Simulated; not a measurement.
# InCl3 monolayer in a perpendicular field

What dipole does a perpendicular field induce in the InCl3 monolayer, and does the gap follow? A positive field points along +c.

Calculated with an electronic-structure code; plane-wave DFT, PBE-D3(BJ), built-in PAW.

## 1. The structure

The cell holds 8 atoms: 6 Cl and 2 In. Its edges and angles: a = 6.052 Å, b = 6.052 Å, c = 36.559 Å, α = 90.0°, β = 90.0°, γ = 120.0°. Vacuum lies along c.

Coordinates:

```cif
data_structure
_symmetry_space_group_name_H-M 'P 1'
_symmetry_Int_Tables_number 1
_cell_length_a 6.0515
_cell_length_b 6.0515
_cell_length_c 36.5595
_cell_angle_alpha 90.000
_cell_angle_beta 90.000
_cell_angle_gamma 120.000
_cell_volume 1159.46
loop_
_atom_site_label
_atom_site_type_symbol
_atom_site_fract_x
_atom_site_fract_y
_atom_site_fract_z
_atom_site_occupancy
Cl1 Cl 0.64000 0.00000 0.46226 1
Cl2 Cl 0.00000 0.64000 0.46226 1
Cl3 Cl 0.36000 0.36000 0.46226 1
In4 In 0.33333 0.66667 0.50000 1
In5 In 0.66667 0.33333 0.50000 1
Cl6 Cl 0.36000 0.00000 0.53774 1
Cl7 Cl 0.00000 0.36000 0.53774 1
Cl8 Cl 0.64000 0.64000 0.53774 1
```

## 2. Relaxing the slab

The starting cell is a guess, so the in-plane lattice and the atoms are relaxed first, with the slab cut off from its images along the normal.

The input, input.yaml:

```yaml
crystal:
  lattice:
    - [6.0515, 0.0, 0.0]
    - [-3.02575, 5.240752731, 0.0]
    - [0.0, 0.0, 36.5594840013]
  atoms:
    - { symbol: Cl, position: [0.64, 0.0, 0.4622603535] }
    - { symbol: Cl, position: [0.0, 0.64, 0.4622603535] }
    - { symbol: Cl, position: [0.36, 0.36, 0.4622603535] }
    - { symbol: In, position: [0.3333333333, 0.6666666667, 0.5] }
    - { symbol: In, position: [0.6666666667, 0.3333333333, 0.5] }
    - { symbol: Cl, position: [0.36, 0.0, 0.5377396465] }
    - { symbol: Cl, position: [0.0, 0.36, 0.5377396465] }
    - { symbol: Cl, position: [0.64, 0.64, 0.5377396465] }
  periodic: [true, true, false]
kpoints:
  mp_grid: { grid: [6, 6, 1] }
hamiltonian:
  xc: pbe
  dispersion: d3bj
scf:
  occupations: { method: fermi_dirac, width: 0.05 }
  convergence: { dr2_threshold: 1.0e-09 }
relax:
  f_tol: 0.004
  max_steps: 90
  cell: {}
output:
  write_potential: true
  write_density: true
  volumetric_format: npy
```

On the command line:

```bash
$ dft run input.yaml --threads 2 --pin off --max-ram 3072MiB --backend cpu --events-out ev --progress --plain --runs-dir out
```

Numbers of over 12 decimals in the logs are rounded to 6 here.

Output:

```text
Warning: relax.cell: scf.convergence.dr2_threshold = 1e-9 eV is looser than the 4.91387113866e-10 eV advised for a relaxation that steers and ends on the stress (1e-10 eV for each atom of the cell: 8, times the square of relax.cell.stress_2d_tol = 0.05 N/m over 12.8 Å (the atoms' height at the walk's start and 5 Å past either face), 3.919e-2 GPa, over a crystal's default 0.05). What an SCF threshold leaves in a stress goes as its square root, and in the free energy as the threshold itself, and one threshold admits the most on a small cell: [figures from the program's tests cut] Set scf.convergence.dr2_threshold to 4.91387113866e-10 eV or tighter. [rest of the remark cut]
Engine: dft, aarch64-unknown-linux-gnu
Pseudopotentials: kind: paw
Pseudopotential: Cl, paw, valence charge 7, recommended cutoff 420 eV (normal), Cl.paw
Pseudopotential: In, paw, valence charge 13, recommended cutoff 420 eV (normal), In.paw
Functional definition: PBE
  parameter kappa = 0.804
  parameter beta = 0.066725
  exchange = pbe_x(kappa = kappa, mu = beta*pi^2/3)
  correlation = pbe_c(beta = beta)
Crystal: 8 atoms, lattice volume = 1159.463 Å³
Basis set: ecut = 420 eV, 22605 PW (Γ), exchange–correlation on 90×90×500 points (8 copies of the dense FFT grid, shifted against one another)
Bands: 42, of which v1, the nominal top of the filled ones, is band 34 counted from 1 (33 counted from 0)
Symmetry: 12 space group operations
Space group: P-31m (ITA 162), of the structure as read, at distance tolerance 1.1e-4 Å
k-points: 7 of 36
Non-local potential: Cl, projectors of the file, l = 0: 2, l = 1: 2, l = 2: 2
Non-local potential: In, projectors of the file, l = 0: 2, l = 1: 2, l = 2: 2, l = 3: 2
PAW form: soft (Blöchl's): semilocal exchange-correlation on the pseudo side does not see the compensation charge
PAW one-centre angular grid: Cl, 110 points (default); XC on 64 Gauss nodes
PAW one-centre angular grid: In, 590 points (default); XC on 64 Gauss nodes
Initial density: superposition of atomic densities (neutral atoms: chi_scale 0, normalization atom), corrected by the library's trained network
Initial wavefunctions: pseudopotential atomic-orbital guess
Functional: x = pbe(κ = 0.804, μ = 0.219515), c = pbe(β = 0.066725)
SCF iter   1: F=—  HF=-17681.055988 eV  |F-HF|=—  |Δ(HF+E_count)|=         —  Δρ=4.15e-4  dr2=2.70e-3  ethr=1.77e-3  ⟨swp⟩=14.4  Hψ=2166  notcnv=0  defer=7
preconditioner: auto → Resta (q_TF=auto, 1.701 Å⁻¹)  ε∞=1.4  [insulator: Δε(μ)=5.213 eV  Ē_g=14.507 eV  σ=0.050 eV  W_gap=1.00  n_scr=108 (ndim 8)  ℏωp=9.0 eV  f_vac=0.818  D(μ)=0.00/eV (n_scr^D=0)  ε∞_Penn≈1.4  vacuum switching on, ρ_ref=1.5e-2 e/Å³]
SCF iter   2: F=—  HF=-17681.052842 eV  |F-HF|=—  |Δ(HF+E_count)|=   3.15e-3  Δρ=2.32e-4  dr2=5.84e-4  ethr=3.98e-6  ⟨swp⟩=3.6  Hψ=792  notcnv=0  defer=16
SCF iter   3: F=—  HF=-17681.052861 eV  |F-HF|=—  |Δ(HF+E_count)|=   1.93e-5  Δρ=8.86e-5  dr2=8.31e-5  ethr=8.59e-7  ⟨swp⟩=3.0  Hψ=667  notcnv=0  defer=16
SCF iter   4: F=—  HF=-17681.053045 eV  |F-HF|=—  |Δ(HF+E_count)|=   1.84e-4  Δρ=1.51e-5  dr2=3.39e-6  ethr=1.22e-7  ⟨swp⟩=2.9  Hψ=498  notcnv=0  defer=16
SCF iter   5: F=—  HF=-17681.053054 eV  |F-HF|=—  |Δ(HF+E_count)|=   9.23e-6  Δρ=4.32e-6  dr2=1.56e-7  ethr=4.98e-9  ⟨swp⟩=3.0  Hψ=671  notcnv=0  defer=16
SCF iter   6: F=—  HF=-17681.053055 eV  |F-HF|=—  |Δ(HF+E_count)|=   9.46e-7  Δρ=1.13e-6  dr2=2.06e-8  ethr=2.29e-10  ⟨swp⟩=3.3  Hψ=683  notcnv=0  defer=16
SCF iter   7: F=-17681.053055 eV  HF=-17681.053055 eV  |F-HF|=4.61e-9  |Δ(HF+E_count)|=   1.60e-8  Δρ=2.38e-7  dr2=9.47e-10  ethr=1.47e-12  ⟨swp⟩=9.1  Hψ=2586  notcnv=0
SCF 1 converged in 7 iterations: F = -17681.053055 eV  dr2 = 9.47e-10
  greatest PAW one-centre occupation: 0.988 electrons in one spin orbital (limit 2), on the In atom at site 4 (counted from 0), in its partial waves of l = 2
relax step   1: F+E_penalty+E_count = -17681.05305483 eV  Δ(F+E_penalty+E_count) = +0.000e0 eV  max|allowed force component| = 1.967e0 eV/Å  Δτ_max = 0.0000 Å  P = +9.230 N/m  Ω = 1159.463 Å³  fix = [c, alpha, beta]  reactions: c +0.000 N/m  (7 SCF iters, accepted)
Crystal: 8 atoms, lattice volume = 1229.503 Å³
Basis set: ecut = 420 eV, 24087 PW (Γ), exchange–correlation on 90×90×500 points (8 copies of the dense FFT grid, shifted against one another)
Initial density: handed on by an earlier stage of this run
Initial wavefunctions: those handed on with the density
iter 1 solved again at ethr=5.62e-4 eV; its pass at ethr=3.10e-3 eV (dr2=3.82e-1 eV) is discarded
SCF iter   1: F=—  HF=-17682.694444 eV  |F-HF|=—  |Δ(HF+E_count)|=         —  Δρ=4.10e-3  dr2=3.82e-1  ethr=5.62e-4  ⟨swp⟩=2.6  Hψ=2057  notcnv=0
preconditioner: auto → Resta (q_TF=auto, 1.684 Å⁻¹)  ε∞=1.4  [insulator: Δε(μ)=3.923 eV  Ē_g=13.583 eV  σ=0.050 eV  W_gap=1.00  n_scr=108 (ndim 8)  ℏωp=8.7 eV  f_vac=0.813  D(μ)=0.00/eV (n_scr^D=0)  ε∞_Penn≈1.4  vacuum switching on, ρ_ref=1.3e-2 e/Å³]
SCF iter   2: F=—  HF=-17682.601866 eV  |F-HF|=—  |Δ(HF+E_count)|=   9.26e-2  Δρ=1.72e-3  dr2=4.04e-2  ethr=5.62e-4  ⟨swp⟩=4.7  Hψ=693  notcnv=0  defer=3
SCF iter   3: F=—  HF=-17682.593261 eV  |F-HF|=—  |Δ(HF+E_count)|=   8.60e-3  Δρ=8.45e-4  dr2=5.14e-3  ethr=5.94e-5  ⟨swp⟩=3.1  Hψ=670  notcnv=0  defer=11
SCF iter   4: F=—  HF=-17682.593961 eV  |F-HF|=—  |Δ(HF+E_count)|=   7.00e-4  Δρ=2.56e-4  dr2=5.22e-4  ethr=7.56e-6  ⟨swp⟩=2.0  Hψ=446  notcnv=0  defer=11
SCF iter   5: F=—  HF=-17682.594110 eV  |F-HF|=—  |Δ(HF+E_count)|=   1.49e-4  Δρ=4.88e-5  dr2=1.65e-5  ethr=7.68e-7  ⟨swp⟩=2.4  Hψ=552  notcnv=0  defer=11
SCF iter   6: F=—  HF=-17682.594107 eV  |F-HF|=—  |Δ(HF+E_count)|=   2.97e-6  Δρ=6.00e-6  dr2=4.81e-7  ethr=2.43e-8  ⟨swp⟩=3.0  Hψ=606  notcnv=0  defer=11
SCF iter   7: F=—  HF=-17682.594078 eV  |F-HF|=—  |Δ(HF+E_count)|=   2.86e-5  Δρ=1.25e-6  dr2=2.32e-8  ethr=7.08e-10  ⟨swp⟩=2.9  Hψ=574  notcnv=0  defer=11
SCF iter   8: F=—  HF=-17682.594079 eV  |F-HF|=—  |Δ(HF+E_count)|=   1.87e-8  Δρ=3.76e-7  dr2=2.32e-9  ethr=3.41e-11  ⟨swp⟩=3.0  Hψ=600  notcnv=0  defer=11
SCF iter   9: F=-17682.594079 eV  HF=-17682.594079 eV  |F-HF|=1.56e-10  |Δ(HF+E_count)|=  1.82e-11  Δρ=1.11e-7  dr2=1.07e-10  ethr=1.47e-12  ⟨swp⟩=10.3  Hψ=2238  notcnv=0
SCF 2 converged in 9 iterations: F = -17682.594079 eV  dr2 = 1.07e-10
  greatest PAW one-centre occupation: 0.987 electrons in one spin orbital (limit 2), on the In atom at site 4 (counted from 0), in its partial waves of l = 2
[...]
SCF iter   4: F=—  HF=-17682.690689 eV  |F-HF|=—  |Δ(HF+E_count)|=   8.55e-5  Δρ=5.16e-5  dr2=2.18e-5  ethr=1.11e-6  ⟨swp⟩=3.1  Hψ=641  notcnv=0
SCF iter   5: F=—  HF=-17682.690710 eV  |F-HF|=—  |Δ(HF+E_count)|=   2.09e-5  Δρ=1.19e-5  dr2=1.14e-6  ethr=3.21e-8  ⟨swp⟩=2.9  Hψ=640  notcnv=0
SCF iter   6: F=—  HF=-17682.690689 eV  |F-HF|=—  |Δ(HF+E_count)|=   2.09e-5  Δρ=1.57e-6  dr2=2.52e-8  ethr=1.67e-9  ⟨swp⟩=2.4  Hψ=542  notcnv=0
SCF iter   7: F=—  HF=-17682.690689 eV  |F-HF|=—  |Δ(HF+E_count)|=   6.96e-9  Δρ=5.01e-7  dr2=1.87e-9  ethr=3.70e-11  ⟨swp⟩=3.1  Hψ=656  notcnv=0
SCF iter   8: F=-17682.690689 eV  HF=-17682.690689 eV  |F-HF|=1.46e-11  |Δ(HF+E_count)|=   2.46e-9  Δρ=8.34e-8  dr2=1.20e-10  ethr=1.47e-12  ⟨swp⟩=9.1  Hψ=2092  notcnv=0
SCF 3 converged in 8 iterations: F = -17682.690689 eV  dr2 = 1.20e-10
relax step   3: F+E_penalty+E_count = -17682.69068936 eV  Δ(F+E_penalty+E_count) = -9.661e-2 eV  max|allowed force component| = 6.824e-2 eV/Å  Δτ_max = 0.0584 Å  P = +0.309 N/m  Ω = 1286.022 Å³  energy of the carried Pulay correction = -4.454e-3 eV  fix = [c, alpha, beta]  reactions: c +0.000 N/m  (8 SCF iters, accepted)
[...]
relax step   4: F+E_penalty+E_count = -17682.71061455 eV  Δ(F+E_penalty+E_count) = -1.993e-2 eV  max|allowed force component| = 3.099e-2 eV/Å  Δτ_max = 0.0508 Å  P = +0.141 N/m  Ω = 1318.600 Å³  energy of the carried Pulay correction = -5.527e-3 eV  fix = [c, alpha, beta]  reactions: c +0.000 N/m  (8 SCF iters, accepted)
[...]
relax step   5: F+E_penalty+E_count = -17682.71127203 eV  Δ(F+E_penalty+E_count) = -6.575e-4 eV  max|allowed force component| = 4.228e-3 eV/Å  Δτ_max = 0.0059 Å  P = -0.012 N/m  Ω = 1324.854 Å³  energy of the carried Pulay correction = -5.730e-3 eV  fix = [c, alpha, beta]  reactions: c -0.000 N/m  (7 SCF iters, accepted)
[...]
relax step   6: F+E_penalty+E_count = -17682.71128098 eV  Δ(F+E_penalty+E_count) = -8.947e-6 eV  max|allowed force component| = 9.023e-5 eV/Å  Δτ_max = 0.0013 Å  P = +0.001 N/m  Ω = 1325.089 Å³  energy of the carried Pulay correction = -5.738e-3 eV  fix = [c, alpha, beta]  reactions: c +0.000 N/m  (5 SCF iters, accepted)
Initial wavefunctions: pseudopotential atomic-orbital guess (no wavefunctions were taken with the density)
iter 1 solved again at ethr=1.60e-7 eV; its pass at ethr=3.10e-3 eV (dr2=1.09e-4 eV) is discarded
SCF iter   1: F=—  HF=-17682.715697 eV  |F-HF|=—  |Δ(HF+E_count)|=         —  Δρ=6.36e-5  dr2=8.39e-6  ethr=1.60e-7  ⟨swp⟩=5.0  Hψ=3074  notcnv=0
preconditioner: auto → Resta (q_TF=auto, 1.663 Å⁻¹)  ε∞=1.4  [insulator: Δε(μ)=3.860 eV  Ē_g=13.658 eV  σ=0.050 eV  W_gap=1.00  n_scr=108 (ndim 8)  ℏωp=8.4 eV  f_vac=0.817  D(μ)=0.00/eV (n_scr^D=0)  ε∞_Penn≈1.4  vacuum switching on, ρ_ref=1.4e-2 e/Å³]
SCF iter   2: F=—  HF=-17682.716035 eV  |F-HF|=—  |Δ(HF+E_count)|=   3.37e-4  Δρ=2.96e-5  dr2=1.72e-6  ethr=1.23e-8  ⟨swp⟩=2.0  Hψ=518  notcnv=0
SCF iter   3: F=—  HF=-17682.715974 eV  |F-HF|=—  |Δ(HF+E_count)|=   6.07e-5  Δρ=6.87e-6  dr2=1.99e-7  ethr=2.53e-9  ⟨swp⟩=3.3  Hψ=644  notcnv=0
SCF iter   4: F=—  HF=-17682.715991 eV  |F-HF|=—  |Δ(HF+E_count)|=   1.65e-5  Δρ=1.59e-6  dr2=3.81e-8  ethr=2.93e-10  ⟨swp⟩=2.9  Hψ=641  notcnv=0
SCF iter   5: F=-17682.715992 eV  HF=-17682.715992 eV  |F-HF|=2.13e-8  |Δ(HF+E_count)|=   9.11e-7  Δρ=3.54e-7  dr2=6.99e-10  ethr=1.47e-12  ⟨swp⟩=29.9  Hψ=3004  notcnv=0
SCF 7 converged in 5 iterations: F = -17682.715992 eV  dr2 = 6.99e-10
relax step   7: F+E_penalty+E_count = -17682.71599165 eV  Δ(F+E_penalty+E_count) = -4.711e-3 eV  max|allowed force component| = 7.671e-4 eV/Å  Δτ_max = 0.0000 Å  P = -0.000 N/m  Ω = 1325.089 Å³  fix = [c, alpha, beta]  reactions: c -0.000 N/m  stress off target by 3.58e-4 N/m on what of the cell is left free  SCF on the basis re-selected at this cell (its energy is not comparable with the rows above)  (5 SCF iters)
basis re-selected at this cell: Δ(F+E_penalty+E_count) = -4.711e-3 eV, ΔP = -0.002 N/m vs the last step (what re-selecting the basis moved, of the pressure what is left beyond the Pulay correction that the steps carried, after the strain that the cell walked since its last selection, with what the two solves' SCF thresholds leave and, on support functions, any second-order correction that the steps lacked; it is no m [...]
WARN: The output density's exchange-correlation potential varies sharply where the density is thin. Do not read a vacuum level from v_tot or v_xc, or from such a field of the output density. On a cell that repeats whose density bears no net charge and no dipole along the vacuum's axis use v_es (v_loc + v_h of the components); under efield.dipole_correction with no amplitude use v_es + v_field, which holds any externa [...]
SCF converged after 5 iterations
Free energy (F): -17682.715992 eV
Harris-Foulkes:  -17682.715992 eV  (|F-HF|=2.13e-8)
Internal energy: -17682.715992 eV  (E = F + TS)
E sigma→0 (E₀):  -17682.715992 eV
Fermi energy:    -6.161565 eV
--- Per-component energies (eV) ---
  E_band       = -1010.178063
  E_kinetic    = 1451.069178
  E_local      = -93300.825712  (includes V_loc(G=0)·N_el)
  E_nonlocal   = 911.470026
  E_hartree    = 45726.953600
  E_xc         = -1067.768391
  E_vxc        = -923.952511  (∫ρ·V_xc dr)
  E_paw        = -12274.741905  (= ΣΔE_a)
  E_vpaw       = -601.849149  (= ΣTr[D̂ρ^β])
  E_aug_tail   = 0.000595  (compensation charges beyond the density's cutoff)
  E_ewald      = 40872.275006
  E_disp       = -1.148389  (pairwise vdW)
  E_smearing   = -0.000000  (= −TS)
  E_closure    = -0.000000  (closes the sum)
  Σ components = -17682.715992   (vs F -17682.715992, Δ=0.00e0)
--- Forces (eV/Å), atoms counted from 1 ---
  atom   1  Cl    -0.00037636     0.00000000     0.00076714
  atom   2  Cl     0.00018818    -0.00032594     0.00076714
  atom   3  Cl     0.00018818     0.00032594     0.00076714
  atom   4  In    -0.00000000    -0.00000000    -0.00000000
  atom   5  In    -0.00000000     0.00000000     0.00000000
  atom   6  Cl     0.00037636     0.00000000    -0.00076714
  atom   7  Cl    -0.00018818     0.00032594    -0.00076714
  atom   8  Cl    -0.00018818    -0.00032594    -0.00076714
  max |Σ_I F_I| component: 1.27e-17 eV/Å
--- 2D stress c σ (N/m, compression-positive) ---
       -0.000358       0.000000      -0.000000
        0.000000      -0.000358       0.000000
       -0.000000       0.000000      -0.000000
  P = ½ c Tr σ = -0.0004 N/m
--- Band table (eV; the first three rows and the last of 7) ---
  k-point 0: bands = [... 30 lower, -8.2879, -8.2879, -8.1819, -8.1819, -4.3138, -3.8592, -1.5645 (-1.5645°), -0.3694 (-0.3698°), ... 4 higher]
  k-point 1: bands = [... 30 lower, -8.4613, -8.3668, -8.2127, -8.1888, -4.1705, -3.8728, -1.3089 (-1.3089°), -0.5242 (-0.5242°), ... 4 higher]
  k-point 2: bands = [... 30 lower, -8.3919, -8.2894, -8.2746, -8.2735, -3.9988, -3.8806, -0.8673 (-0.8673°), -0.6100 (-0.6100°), ... 4 higher]
  k-point 6: bands = [... 30 lower, -8.5003, -8.2788, -8.1822, -8.1822, -3.9565, -3.9565, -0.9928, -0.9928, ... 4 higher]
  ° read free of the cell's end (the report's vacuum.weakly_bound_levels)
--- Relaxed structure (6 steps of the walk, 6 accepted, 1 SCFs on fresh bases) ---
  F+E_penalty+E_count = -17682.71599165 eV   max|allowed force component| = 7.671e-4 eV/Å   (the final SCF, on the basis selected at the relaxed cell)
  cell:  # Å, volume = 1325.0888 Å³
    - [6.469298, 0.0, 0]
    - [-3.234649, 5.602576, 0]
    - [0, 0, 36.5594840013]
  atoms:
    - { symbol: Cl, position: [0.646075, -4.965098235932908e-19, 0.460107] }
    - { symbol: Cl, position: [5.551115123125783e-17, 0.646075, 0.460107] }
    - { symbol: Cl, position: [0.353925, 0.353925, 0.460107] }
    - { symbol: In, position: [0.333333, 0.666667, 0.500000] }
    - { symbol: In, position: [0.666667, 0.333333, 0.500000] }
    - { symbol: Cl, position: [0.353925, -4.965098235932766e-19, 0.539893] }
    - { symbol: Cl, position: [-5.551115123125783e-17, 0.353925, 0.539893] }
    - { symbol: Cl, position: [0.646075, 0.646075, 0.539893] }
```

Elapsed: 2.8 min, on 2 threads of Arm Neoverse N1, shared host; peak memory 1.5 GiB; 5.6 min of CPU time.

Relaxation path:

```csv
step,energy less that of the first step (eV),largest force component (eV/Å),volume (Å³)
1,0.0000,1.9668,1159.46
2,-1.5410,0.1870,1229.50
3,-1.6376,0.0682,1286.02
4,-1.6576,0.0310,1318.60
5,-1.6582,0.0042,1324.85
6,-1.6582,0.0001,1325.09
7*,-1.6629,0.0008,1325.09
```

Relaxation steps marked * repeat the geometry before them on a plane-wave basis chosen anew for their cell, so energy and pressure can jump there.

The run keeps the 12 symmetry operations that it works with, so distortions that break them were not tested.

```csv
cell as run,before,after,change
a (Å),6.052,6.469,+6.9 %
b (Å),6.052,6.469,+6.9 %
```

The atoms that moved most (Å, along periodic axes as changes of fractional coordinates times the final cell, across vacuum about the mean position):

```csv
atom,dx,dy,dz,length
Cl3,-0.020,-0.034,-0.079,0.088
Cl2,-0.020,0.034,-0.079,0.088
Cl1,0.039,0.000,-0.079,0.088
Cl7,0.020,-0.034,0.079,0.088
Cl6,-0.039,0.000,0.079,0.088
Cl8,0.020,0.034,0.079,0.088
```

Numbers from this step:

```yaml
gap_on_the_k_mesh: 3.860 eV
```

The lattice constant a goes from 6.052 to 6.469 Å.

(Continued in part 2 of 2.)

[Logs are printed without paths, hosts, clocks, repeated set-up lines and the standing remarks that a program may print on its own settings, such as how far it seeks lower states.]

[Hosts, paths, dates, database ids (printed as entryN), source tags and the programs' standing remarks are cut or masked in the printed files.]

[Maps of the electrostatic potential energy from the program leave out the sawtooth potential of an applied field or a dipole correction, so their vacuum need not be flat; planar profiles and work functions include it.]
